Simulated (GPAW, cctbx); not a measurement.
# AgPt3: what bonding does to one electron reflection, worked out

AgPt3, Pm-3m (no. 221), a = 4.0027 Å, b = 4.0027 Å, c = 4.0027 Å, α = 90.00°, β = 90.00°, γ = 90.00°.

| atom | mult. | x | y | z |
| --- | --- | --- | --- | --- |
| Pt1 | 3 | 0 | 1/2 | 1/2 |
| Ag1 | 1 | 0 | 0 | 0 |

The structure was built from the Cu3Au structure type, with a starting volume within about 10 % of a database entry's, and then relaxed; it need not be the stable form.

A DFT run (GPAW, PBE, 450 eV, 6×6×6 k-points, Fermi–Dirac width 0.1 eV) gives the static X-ray structure factor of 010 as 29.696 e for the conventional cell; superposed free atoms give 29.660 e. **Problem.** Find the Fourier component V of the crystal potential and the two-beam extinction distance at 200 kV in both cases.

**1. Geometry**

The cell volume is Ω = 64.13 Å³ and d(010) = 4.0027 Å, so g = 1/d = 0.2498 Å⁻¹.

**2. The nuclei**

Electrons feel nuclei as well as electrons, so the nuclear charges are summed with the same phases.

Phase sums Σ exp(2πi h·x), turned so that the total is real and positive: Pt +1.000, Ag -1.000. Then F_Z = 78 × (+1.000) + 47 × (-1.000) = 31.00 e. The electron term has the same sign for this reflection.

**3. Mott–Bethe**

Poisson's equation, term by term, gives V = (e/4πε₀)(F_Z − F)/(πΩg²), with e/4πε₀ = 14.3996 V Å.

The prefactor is 14.3996 × 4.0027²/(π × 64.13) = 1.14510 V per electron. Free atoms: (31.00 − 29.660) × 1.14510 = 1.534 V. Crystal: (31.00 − 29.696) × 1.14510 = 1.493 V. F changes by +0.12 % and V by -2.7 %: the same 0.04 e is measured against F_Z − F = 1.3 e in place of F = 29.7 e.

**4. Extinction distance**

In the two-beam case ξ = 1/(λU) with U = 2γm₀eV/h², that is ξ = 150.41 V Å²/(γλV).

At 200 kV, λ = 0.02508 Å and γ = 1.3914. Free atoms: ξ = 2809 Å. Crystal: ξ = 2887 Å. The thickness fringes go as sin²(πt/ξ), so the two patterns slip by a quarter of a period when t|1/ξ₁ − 1/ξ₀| = 1/4, at t ≈ 2614 nm, thicker than usual samples. Thermal motion, absorption and many-beam coupling, left out here, change a real pattern.

**5. Answer**

V(010) is 1.49 V against 1.53 V, and ξ is 2887 against 2809 Å. Limits: static atoms, two beams.

Measured cost of the runs behind these results (AgPt3), on shared hosts:

| program | run | level | atoms | k-mesh | cutoff | hardware | wall time |
| --- | --- | --- | --- | --- | --- | --- | --- |
| GPAW | relaxation | PBE | 4 | 5×5×5 | 570 eV | 4 MPI ranks of Arm Neoverse N1 | 43 s |
| GPAW | SCF and density | PBE | 4 | 6×6×6 | 450 eV | 4 MPI ranks of Arm Neoverse N1 | 17 s |
| cctbx | structure factors | – | – | – | – | 1 thread of Arm Neoverse N1 | 0.44 s |

Each time is that of one step. Some steps read the files of earlier runs, which need not all be listed here.
